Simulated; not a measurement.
# Offsets and T(E) for GaN/MgO, part 5 of 6

Wanted: offsets, T(E) and decay with thickness for GaN/MgO. The lead is GaN rock salt(001) and the layer set into it MgO rock salt(001), on a common net of side 3.019 Å (+0.0 % and +0.5 % against typed lattice constants near PBE's). Layer spacings come from each crystal relaxed along the normal on that net, and the joins take the mean spacing. The first steps treat the bulk crystals alone.

PBE DFT, plane waves, PAW files (the session's first sound run).

So far, slowest decay in the lead, at its filling level (Å⁻¹): step 6 (transmission through the layer, stack GaN 8 / MgO 1 …) 0.133.

### 10. Transmission through the layer, stack GaN 8 / MgO 7, barrier thickness 14.86 Å

Level of this step: PBE DFT, plane waves, PAW files; ballistic transmission by layer matching, the first crystal as both leads.

System of this step: GaN (8) / MgO (7). The cell holds 30 atoms: 8 N, 8 Ga, 7 O and 7 Mg. Its edges and angles: a = 3.019 Å, b = 3.019 Å, c = 31.988 Å, α = 87.3°, β = 87.3°, γ = 90.0°. Regions: 0: GaN, 16 atoms (8 N and 8 Ga); 1: MgO, 14 atoms (7 O and 7 Mg). The structure's axis is c.

A thicker layer on the same net, with the same lead.

Input file input.yaml:

```yaml
crystal:
  lattice:
    - [3.019, 0.0, 0.0]
    - [0.0, 3.019, 0.0]
    - [1.5095, 1.5095, 31.9166624063]
  atoms:
    - { symbol: "N", position: [0.0, 0.0, 0.0] }
    - { symbol: Ga, position: [0.5, 0.5, 0.0] }
    - { symbol: "N", position: [0.4665807531, 0.4665807531, 0.0668384939] }
    - { symbol: Ga, position: [-0.0334192469, -0.0334192469, 0.0668384939] }
    - { symbol: "N", position: [-0.0668384939, -0.0668384939, 0.1336769877] }
    - { symbol: Ga, position: [0.4331615061, 0.4331615061, 0.1336769877] }
    - { symbol: "N", position: [0.3997422592, 0.3997422592, 0.2005154816] }
    - { symbol: Ga, position: [-0.1002577408, -0.1002577408, 0.2005154816] }
    - { symbol: "N", position: [-0.1336769877, -0.1336769877, 0.2673539755] }
    - { symbol: Ga, position: [0.3663230123, 0.3663230123, 0.2673539755] }
    - { symbol: "N", position: [0.3329037653, 0.3329037653, 0.3341924693] }
    - { symbol: Ga, position: [-0.1670962347, -0.1670962347, 0.3341924693] }
    - { symbol: "N", position: [-0.2005154816, -0.2005154816, 0.4010309632] }
    - { symbol: Ga, position: [0.2994845184, 0.2994845184, 0.4010309632] }
    - { symbol: "N", position: [0.2660652715, 0.2660652715, 0.4678694571] }
    - { symbol: Ga, position: [-0.2339347285, -0.2339347285, 0.4678694571] }
    - { symbol: O, position: [-0.2672619252, -0.2672619252, 0.5345238504] }
    - { symbol: Mg, position: [0.2327380748, 0.2327380748, 0.5345238504] }
    - { symbol: O, position: [0.1995029285, 0.1995029285, 0.6009941431] }
    - { symbol: Mg, position: [-0.3004970715, -0.3004970715, 0.6009941431] }
    - { symbol: O, position: [-0.3337322179, -0.3337322179, 0.6674644358] }
    - { symbol: Mg, position: [0.1662677821, 0.1662677821, 0.6674644358] }
    - { symbol: O, position: [0.1330326357, 0.1330326357, 0.7339347285] }
    - { symbol: Mg, position: [-0.3669673643, -0.3669673643, 0.7339347285] }
    - { symbol: O, position: [-0.4002025106, -0.4002025106, 0.8004050213] }
    - { symbol: Mg, position: [0.0997974894, 0.0997974894, 0.8004050213] }
    - { symbol: O, position: [0.066562343, 0.066562343, 0.866875314] }
    - { symbol: Mg, position: [-0.433437657, -0.433437657, 0.866875314] }
    - { symbol: O, position: [-0.4666728034, -0.4666728034, 0.9333456067] }
    - { symbol: Mg, position: [0.0333271966, 0.0333271966, 0.9333456067] }
kpoints:
  mp_grid: { grid: [8, 8, 1] }
scf:
  occupations: { method: fermi_dirac, width: 0.02585 }
  max_iter: 120
hamiltonian:
  xc: pbe
output:
  eigenvalues: true
  dos: { projected: true, e_range: [-5, 7], de: 0.05 }
  transmission:
    leads: [[6, 8]]
    kpoints: [[0.0, 0.0], [0.1745, 0.1745]]
    e_range: [-1.7, 2.2]
    de: 0.05
  write_potential: true
  write_density: true
  volumetric_format: npy
checkpoint:
  write: b7.run
  compress: false
  write_wavefunctions: false
```

Command:

```console
$ dft run input.yaml --threads 4 --pin off --max-ram 10240MiB --backend cpu --events-out ev --progress --plain --runs-dir out
```

Numbers of over 12 decimals in the logs are rounded to 6 here.

The log of the run:

```text
[...]
Crystal: 30 atoms, lattice volume = 290.900 Å³
Basis set: ecut = 420 eV, 5591 PW (Γ)
Bands: 158, of which v1, the nominal top of the filled ones, is band 128 counted from 1 (127 counted from 0)
Symmetry: 4 space group operations
k-points: 21 of 64
[...]
k-point 20: bands = [... 124 lower, 8.4309, 8.4320, 8.6924, 8.6926, 12.2137, 12.2137, 13.1776, 13.1777, ... 26 higher]
--- Transmission ---
  basis      : 81 plane waves across, 44 finite elements along
  points     : 2, as listed
[...]
channels       : 0.000000e0 a spin
[...]
slowest decay  : 0.0977 /Å at (0.0000, 0.0000)
  junction   : crystal 0 to crystal 0, 8.16 to 37.95 Å
    transmission   : 0.000000e0 a spin
[...]
[key lines of the parts left out:]
SCF converged after 9 iterations
Free energy (F): -50794.425086 eV
Fermi energy:    11.820341 eV
```

Elapsed: 9.1 s, on 4 threads of AMD EPYC 9R45, shared host; peak memory 1.6 GiB.

At the listed wavevectors the lead's channels close after -0.35 eV and open again at +0.10 eV (grid energies). At +0.30 eV, 0.2 eV over the upper of these grid energies, the mean transmission is 1.4e-8, and at -0.55 eV it is 4.0e-11. In the worse lead the potential repeats within 2.4 meV, which the program lets pass.

### 11. The series together

Times are for 4 threads of AMD EPYC 9R45, shared host. The runs compared:

```
no.  barrier thickness (Å)  potential step in the lower lead (meV)   time  memory (GiB)
  1                   2.13                                     2.4  3.5 s          0.91
  2                   4.25                                     2.5  3.3 s          0.92
  3                   8.49                                     2.4  4.4 s           1.1
  4                  10.61                                     2.4  6.4 s           1.4
  5                  14.86                                     2.4  9.1 s           1.6
```

The runs together. Transmission, mean over the listed wavevectors against energy, zero at the Fermi level:

```
energy (eV)     2.13     4.25     8.49    10.61    14.86
     -1.600     1.06    0.189   0.0189  0.00568   5.1e-4
     -1.400    0.664    0.159   0.0132  0.00374   3.0e-4
     -1.250    0.644    0.131  0.00937  0.00257   1.9e-4
     -1.200    0.641    0.120  0.00818  0.00222   1.6e-4
     -1.000    0.565   0.0673  0.00372   9.8e-4   6.8e-5
     -0.800    0.397  0.00828   1.0e-5   1.8e-7  2.7e-10
     -0.600    0.119  0.00509   6.8e-6   1.3e-7  6.2e-11
     -0.400   0.0771  0.00153   2.2e-6   4.9e-8  8.7e-12
     -0.200   0.0184        0        0        0        0
      0.000        0        0        0        0        0
      0.200        0   4.9e-5   2.9e-8   4.3e-8   2.7e-9
      0.400  0.00517   1.1e-4   1.1e-6   6.5e-7   5.2e-8
      0.600   0.0165   1.0e-4   1.1e-5   5.0e-6   4.8e-7
      0.800   0.0377   1.0e-5   7.6e-5   3.2e-5   3.7e-6
      1.000   0.0811   3.5e-4   5.0e-4   2.2e-4   3.2e-5
      1.200    0.182  0.00797  0.00438  0.00205   4.0e-4
      1.400    0.407    0.179   0.0892   0.0502   0.0147
      1.500    0.499    0.500    0.429    0.341    0.170
      1.550    0.486    0.431    0.499    0.454    0.274
      1.600    0.429    0.499    0.340    0.231    0.103
      1.800    0.398    0.414    0.210    0.160    0.121
      2.000    0.503    0.351    0.202    0.192    0.294
      2.200    0.518    0.311    0.228    0.282    0.498
```

### 12. Aligning the bands

This step: Band offsets by the line-up of averaged potentials, PBE DFT, plane waves, PAW files.

The middles of both crystals in the thickest stack are taken as bulk-like. The averaged potential there ties each bulk run's band edges to one scale.

Input file align.yaml:

```yaml
offset:
  left: { bulk: { run: GaN.run }, window: [5.864, 10.13], period: 2.1333 }
  right: { bulk: { run: MgO.run }, window: [21.837, 26.08], period: 2.1215 }
  interface: { run: b7.run, axis: 3 }
```

Command:

```console
$ dft align-bands align.yaml -- --threads 4 --pin off
```

The log of the run:

```text
valence offset -2.433 eV, conduction offset +1.579 eV (right less left)
  left: levels by pbe on the potential of pbe; from 5.86 to 10.13 Å its average varies by 0.0021 eV and climbs by -0.0018; the bulk's density to 0.00 %
  right: levels by pbe on the potential of pbe; from 21.84 to 26.08 Å its average varies by 0.0011 eV and climbs by -0.0009; the bulk's density to 0.00 %
  line-up -0.8113 eV
```

Elapsed: 0.06 s, on 4 threads.

This step gave:

- valence-band offset: -2.433 eV
- conduction-band offset: 1.579 eV
- line-up of the mean potentials: -0.8113 eV
- climb of the potential across the left window: -0.001832 eV
- climb of the potential across the right window: -9.17e-4 eV

The valence offset is -2.43 eV. Inside the windows the averaged potential varies by 0.0021 eV at most, within the program's limit of 0.03 eV. By hand: the valence edge lies +6.462 eV from the mean potential in the first crystal and +4.840 eV in the second, and the means differ by -0.811 eV across the join, so the offset is (+4.840) − (+6.462) + (-0.811) = -2.433 eV.

### 13. The alignment as a diagram

This step: Band alignment, PBE DFT, plane waves, PAW files.

No new run: the edges on one scale.

The band alignment (eV, zero at the valence edge of the left side):

```
           conduction bottom  valence top
GaN (PBE)               0.40         0.00
MgO (PBE)               1.98        -2.43
```

### 14. Relaxing the interfaces

This step: PBE DFT, plane waves, PAW files.

The stack is relaxed at a fixed cell, since the spacings at the joins were only estimated. The total length stays as laid. The atoms in the middle of the lead are held.

input.yaml: that of step 10 with these lines changed.

```diff
@@ -39,3 +39,3 @@
 scf:
-  occupations: { method: fermi_dirac, width: 0.02585 }
+  occupations: { method: fixed }
   max_iter: 120
@@ -43,16 +43,7 @@
   xc: pbe
+relax:
+  f_tol: 0.03
+  max_steps: 40
+  constraints: [{ sites: [2, 3, 4, 5, 6, 7, 8, 9, 10, 11, 12, 13] }]
 output:
-  eigenvalues: true
-  dos: { projected: true, e_range: [-5, 7], de: 0.05 }
-  transmission:
-    leads: [[6, 8]]
-    kpoints: [[0.0, 0.0], [0.1745, 0.1745]]
-    e_range: [-1.7, 2.2]
-    de: 0.05
-  write_potential: true
-  write_density: true
-  volumetric_format: npy
-checkpoint:
-  write: b7.run
-  compress: false
-  write_wavefunctions: false
+  forces: true
```

Command:

```console
$ dft run input.yaml --threads 4 --pin off --max-ram 10240MiB --backend cpu --events-out ev --progress --plain --runs-dir out
```

The log of the run:

```text
[...]
Crystal: 30 atoms, lattice volume = 290.900 Å³
Basis set: ecut = 420 eV, 5591 PW (Γ), exchange–correlation on 48×48×432 points (8 copies of the dense FFT grid, shifted against one another)
Bands: 158, of which v1, the nominal top of the filled ones, is band 128 counted from 1 (127 counted from 0)
Symmetry: 4 space group operations
k-points: 21 of 64
[...]
SCF iter   1: F=—  HF=-50794.428821 eV  |F-HF|=—  |Δ(HF+E_count)|=         —  Δρ=2.14e-3  dr2=3.18e-2  ethr=1.77e-3  ⟨swp⟩=4.7  Hψ=10588  notcnv=0  defer=545
[...]
SCF iter   6: F=-50794.425217 eV  HF=-50794.425217 eV  |F-HF|=1.19e-7  |Δ(HF+E_count)|=   1.10e-7  Δρ=1.48e-5  dr2=5.47e-7  ethr=1.95e-9  ⟨swp⟩=2.0  Hψ=9122  notcnv=0
SCF 1 converged in 6 iterations: F = -50794.425217 eV  dr2 = 5.47e-7
[...]
relax step   1: F+E_penalty+E_count = -50794.42521675 eV  Δ(F+E_penalty+E_count) = +0.000e0 eV  max|allowed force component| = 5.253e-1 eV/Å  Δτ_max = 0.0000 Å  (6 SCF iters, dr2 threshold 2.25e-5 eV, accepted)
[...]
SCF iter   4: F=-50794.447246 eV  HF=-50794.447253 eV  |F-HF|=6.79e-6  |Δ(HF+E_count)|=   1.63e-5  Δρ=7.40e-5  dr2=1.66e-5  ethr=6.74e-9  ⟨swp⟩=3.0  Hψ=11885  notcnv=0
SCF 2 converged in 4 iterations: F = -50794.447246 eV  dr2 = 1.66e-5
relax step   2: F+E_penalty+E_count = -50794.44724591 eV  Δ(F+E_penalty+E_count) = -2.203e-2 eV  max|allowed force component| = 3.053e-1 eV/Å  Δτ_max = 0.0136 Å  (4 SCF iters, dr2 threshold 1.72e-5 eV, accepted)
SCF iter   1: F=—  HF=-50794.462741 eV  |F-HF|=—  |Δ(HF+E_count)|=         —  Δρ=2.79e-3  dr2=1.19e-2  ethr=3.33e-5  ⟨swp⟩=4.2  Hψ=6476  notcnv=0  defer=583
[...]
SCF iter   5: F=-50794.459808 eV  HF=-50794.459811 eV  |F-HF|=3.05e-6  |Δ(HF+E_count)|=   7.48e-7  Δρ=3.25e-5  dr2=4.37e-6  ethr=2.28e-9  ⟨swp⟩=3.0  Hψ=11505  notcnv=0
SCF 3 converged in 5 iterations: F = -50794.459808 eV  dr2 = 4.37e-6
[...]
relax step   3: F+E_penalty+E_count = -50794.45980793 eV  Δ(F+E_penalty+E_count) = -1.256e-2 eV  max|allowed force component| = 6.431e-2 eV/Å  Δτ_max = 0.0229 Å  (5 SCF iters, dr2 threshold 5.82e-6 eV, accepted)
SCF iter   1: F=—  HF=-50794.460276 eV  |F-HF|=—  |Δ(HF+E_count)|=         —  Δρ=4.57e-4  dr2=5.61e-4  ethr=3.42e-6  ⟨swp⟩=3.1  Hψ=6351  notcnv=0  defer=588
[...]
SCF iter   6: F=-50794.460396 eV  HF=-50794.460396 eV  |F-HF|=1.63e-8  |Δ(HF+E_count)|=   8.12e-9  Δρ=3.65e-6  dr2=3.18e-8  ethr=3.91e-11  ⟨swp⟩=4.0  Hψ=11131  notcnv=0
SCF 4 converged in 6 iterations: F = -50794.460396 eV  dr2 = 3.18e-8
relax step   4: F+E_penalty+E_count = -50794.46039611 eV  Δ(F+E_penalty+E_count) = -5.882e-4 eV  max|allowed force component| = 1.172e-2 eV/Å  Δτ_max = 0.0049 Å  (6 SCF iters, accepted)
SCF converged after 6 iterations
Free energy (F): -50794.460396 eV
[...]
Internal energy: -50794.460396 eV  (E = F + TS)
E sigma→0 (E₀):  -50794.460396 eV
Fermi energy:    11.268829 eV
[...]
--- Forces (eV/Å), atoms counted from 1 ---
  atom   1  N      0.00000075     0.00000075    -0.00704132
  atom   2  Ga     0.00000066     0.00000066     0.00284301
  atom   3  N     -0.00000485    -0.00000485     0.09996809
  atom   4  Ga    -0.00000303    -0.00000303    -0.04007335
  atom   5  N     -0.00000092    -0.00000092     0.01205530
  atom   6  Ga    -0.00000008    -0.00000008     0.01129993
  atom   7  N      0.00000046     0.00000046    -0.00344793
  atom   8  Ga     0.00000005     0.00000005    -0.00192285
  atom   9  N     -0.00000046    -0.00000046     0.00344793
  atom  10  Ga    -0.00000005    -0.00000005     0.00192285
  atom  11  N      0.00000092     0.00000092    -0.01205530
  atom  12  Ga     0.00000008     0.00000008    -0.01129993
  atom  13  N      0.00000485     0.00000485    -0.09996809
  atom  14  Ga     0.00000303     0.00000303     0.04007335
  atom  15  N     -0.00000075    -0.00000075     0.00704132
  atom  16  Ga    -0.00000066    -0.00000066    -0.00284301
  atom  17  O      0.00000102     0.00000102    -0.00421956
  atom  18  Mg    -0.00000154    -0.00000154     0.01171947
  atom  19  O      0.00000065     0.00000065     0.00026473
  atom  20  Mg    -0.00000051    -0.00000051     0.00578234
  atom  21  O      0.00000009     0.00000009     0.00128214
  atom  22  Mg     0.00000010     0.00000010    -0.00029396
  atom  23  O      0.00000000     0.00000000     0.00000000
  atom  24  Mg     0.00000000     0.00000000     0.00000000
  atom  25  O     -0.00000009    -0.00000009    -0.00128214
  atom  26  Mg    -0.00000010    -0.00000010     0.00029396
  atom  27  O     -0.00000065    -0.00000065    -0.00026473
  atom  28  Mg     0.00000051     0.00000051    -0.00578234
  atom  29  O     -0.00000102    -0.00000102     0.00421956
  atom  30  Mg     0.00000154     0.00000154    -0.01171947
  max |Σ_I F_I| component: 3.47e-18 eV/Å
--- Relaxed structure (4 steps of the walk, 4 accepted, 0 SCFs on fresh bases) ---
  F+E_penalty+E_count = -50794.46039611 eV   max|allowed force component| = 1.172e-2 eV/Å
  atoms:
    - { symbol: N, position: [-0.000386515, -0.000386515, 0.000772183] }
    - { symbol: Ga, position: [0.499403, 0.499403, 0.00119358] }
    - { symbol: N, position: [0.466581, 0.466581, 0.06683849389] }
    - { symbol: Ga, position: [-0.033419, -0.033419, 0.06683849389] }
    - { symbol: N, position: [-0.066838, -0.066838, 0.133677] }
    - { symbol: Ga, position: [0.433162, 0.433162, 0.133677] }
    - { symbol: N, position: [0.399742, 0.399742, 0.20051548159] }
    - { symbol: Ga, position: [-0.100258, -0.100258, 0.20051548159] }
    - { symbol: N, position: [-0.133677, -0.133677, 0.26735397549] }
    - { symbol: Ga, position: [0.366323, 0.366323, 0.26735397549] }
    - { symbol: N, position: [0.332904, 0.332904, 0.334192] }
    - { symbol: Ga, position: [-0.167096, -0.167096, 0.334192] }
    - { symbol: N, position: [-0.200515, -0.200515, 0.401031] }
    - { symbol: Ga, position: [0.299485, 0.299485, 0.401031] }
    - { symbol: N, position: [0.266452, 0.266452, 0.467097] }
    - { symbol: Ga, position: [-0.233338, -0.233338, 0.466676] }
    - { symbol: O, position: [-0.267673, -0.267673, 0.535348] }
    - { symbol: Mg, position: [0.232666, 0.232666, 0.534670] }
    - { symbol: O, position: [0.199290, 0.199290, 0.601421] }
    - { symbol: Mg, position: [-0.300782, -0.300782, 0.601565] }
    - { symbol: O, position: [-0.333861, -0.333861, 0.667722] }
    - { symbol: Mg, position: [0.166150, 0.166150, 0.667701] }
    - { symbol: O, position: [0.133033, 0.133033, 0.733935] }
    - { symbol: Mg, position: [-0.366967, -0.366967, 0.733935] }
    - { symbol: O, position: [-0.400074, -0.400074, 0.800148] }
    - { symbol: Mg, position: [0.099915, 0.099915, 0.800169] }
    - { symbol: O, position: [0.066775, 0.066775, 0.866448] }
    - { symbol: Mg, position: [-0.433153, -0.433153, 0.866305] }
    - { symbol: O, position: [-0.466262, -0.466262, 0.932522] }
    - { symbol: Mg, position: [0.033399, 0.033399, 0.933200] }
```

It took 14 s on 4 threads; peak memory 1.7 GiB; 56 s of CPU time.

The steps of the relaxation:

```
step  energy less that of the first step (eV)  largest force component (eV/Å)
   1                                   0.0000                          0.5253
   2                                  -0.0220                          0.3053
   3                                  -0.0346                          0.0643
   4                                  -0.0352                          0.0117
```

The atoms that moved most (Å):

```
atom     dx     dy      dz  length
Ga16  0.000  0.000  -0.038   0.038
 Ga2  0.000  0.000   0.038   0.038
 O29  0.000  0.000  -0.026   0.026
 O17  0.000  0.000   0.026   0.026
 N15  0.000  0.000  -0.025   0.025
  N1  0.000  0.000   0.025   0.025
Mg28  0.000  0.000  -0.018   0.018
Mg20  0.000  0.000   0.018   0.018
```

Final coordinates:

```xyz
30
Lattice="3.0190 0.0000 0.0000 0.0000 3.0190 0.0000 1.5095 1.5095 31.9167" Properties=species:S:1:pos:R:3 pbc="T T T"
N     0.0000    0.0000    0.0246
Ga    1.5095    1.5095    0.0381
N     1.5095    1.5095    2.1333
Ga    0.0000    0.0000    2.1333
N     0.0000    0.0000    4.2665
Ga    1.5095    1.5095    4.2665
N     1.5095    1.5095    6.3998
Ga    0.0000    0.0000    6.3998
N     0.0000    0.0000    8.5330
Ga    1.5095    1.5095    8.5330
N     1.5095    1.5095   10.6663
Ga    0.0000    0.0000   10.6663
N     0.0000    0.0000   12.7996
Ga    1.5095    1.5095   12.7996
N     1.5095    1.5095   14.9082
Ga    0.0000    0.0000   14.8947
O     0.0000    0.0000   17.0865
Mg    1.5095    1.5095   17.0649
O     1.5095    1.5095   19.1954
Mg    0.0000    0.0000   19.1999
O     0.0000    0.0000   21.3115
Mg    1.5095    1.5095   21.3108
O     1.5095    1.5095   23.4247
Mg    0.0000    0.0000   23.4247
O     0.0000    0.0000   25.5380
Mg    1.5095    1.5095   25.5387
O     1.5095    1.5095   27.6541
Mg    0.0000    0.0000   27.6496
O     0.0000    0.0000   29.7630
Mg    1.5095    1.5095   29.7846
```

Numbers from this step:

```
free energy  : -50794.4604 eV
Fermi energy : 11.27 eV
```

The largest force component on a free atom ends at 0.012 eV/Å.

[end of part 5 of 6]

[Logs are printed without paths, hosts, clocks, repeated set-up lines and the standing remarks that a program may print on its own settings, such as how far it seeks lower states.]

[Hosts, paths, dates, database ids (printed as entryN), source tags and the programs' standing remarks are cut or masked in the printed files.]
